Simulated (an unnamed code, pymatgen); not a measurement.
**Powder indexing, worked**

A single-phase powder gives the lines below with Cu Kβ1 X-rays, λ = 1.39222 Å. Its formula is Li2CaO2.

Calculated pattern (pymatgen): kinematic powder X-ray diffraction, neutral independent atoms without anomalous dispersion, Lorentz-polarisation factor of an unpolarised beam without monochromator, no thermal factor. In this Laue class inequivalent planes fall at the same angle; a line is named by one strong member, which may differ between radiations. Listed are lines of intensity 1 or more between 5° and 80°.

| 2θ (°) | I |
| --- | --- |
| 14.615 | 48.3 |
| 27.685 | 10.7 |
| 31.443 | 100.0 |
| 40.880 | 55.2 |
| 44.864 | 5.5 |
| 48.964 | 31.5 |
| 51.378 | 8.4 |
| 53.537 | 16.6 |
| 57.177 | 1.4 |
| 58.190 | 1.3 |
| 59.357 | 12.0 |
| 61.165 | 2.4 |
| 65.630 | 10.3 |
| 68.420 | 3.6 |
| 68.572 | 7.8 |
| 75.473 | 4.8 |
| 78.546 | 1.1 |

Find the lattice, the cell and the symmetry.

The lines index on hexagonal axes, where 1/d² = 4(h² + hk + k²)/(3a²) + l²/c². Least squares over the listed lines gives 4/(3a²) = 0.118134 and 1/c² = 0.033387 Å⁻².

| 2θ (°) | 1/d² obs | hkl | 1/d² calc |
| --- | --- | --- | --- |
| 14.615 | 0.03339 | 001 | 0.03339 |
| 27.685 | 0.11813 | 100 | 0.11813 |
| 31.443 | 0.15152 | 101 | 0.15152 |
| 40.880 | 0.25169 | 102 | 0.25168 |
| 44.864 | 0.30049 | 003 | 0.30049 |
| 48.964 | 0.35440 | 110 | 0.35440 |
| 51.378 | 0.38779 | 111 | 0.38779 |
| 53.537 | 0.41862 | 013 | 0.41862 |
| 57.177 | 0.47254 | 200 | 0.47254 |
| 58.190 | 0.48796 | 112 | 0.48795 |
| 59.357 | 0.50593 | 021 | 0.50592 |
| 61.165 | 0.53420 | 004 | 0.53420 |
| 65.630 | 0.60608 | 022 | 0.60608 |
| 68.420 | 0.65233 | 104 | 0.65233 |
| 68.572 | 0.65488 | 113 | 0.65489 |
| 75.473 | 0.77302 | 203 | 0.77302 |
| 78.546 | 0.82694 | 210 | 0.82694 |

Cell: a = 3.3596 Å, c = 5.4728 Å; volume 53.5 Å³.

In the true structure no condition holds for general hkl: the lattice is primitive. The space group sets no further condition on zones or rows. Absences alone leave P3, P-3, P312, P321, P3m1, P31m, P-31m, P-3m1, P6, P-6, P6/m, P622, P6mm, P-6m2, P-62m and P6/mmm; intensities must choose among them.

In the model, 1 formula unit of Li2CaO2 fills the cell, 10.7 Å³ a site, density 2.67 g/cm³.

The pattern was computed from this structure, Li₂CaO₂, P-3m1 (no. 164):

```
site  atom    x    y       z
  1a    Ca    0    0       0
  2d     O  2/3  1/3  0.2562
  2d    Li  2/3  1/3  0.6162
```

A made-up structure: cell and coordinates come from a PBE relaxation of a made-up starting structure.

Wall times of the underlying runs (Li2CaO2), all on 4 threads of Arm Neoverse V2, shared host:

| program | run | level | atoms | k-mesh | cutoff | wall time |
| --- | --- | --- | --- | --- | --- | --- |
| pymatgen | X-ray powder pattern | – | – | – | – | 1.2 s |
| unnamed code | cell relaxation | PBE | 5 | 9×9×5 | 420 eV | 5 s |

[Logs are printed without paths, hosts, clocks, repeated set-up lines and the standing remarks that a program may print on its own settings, such as how far it seeks lower states.]

[A formula made up here can match a known compound.]
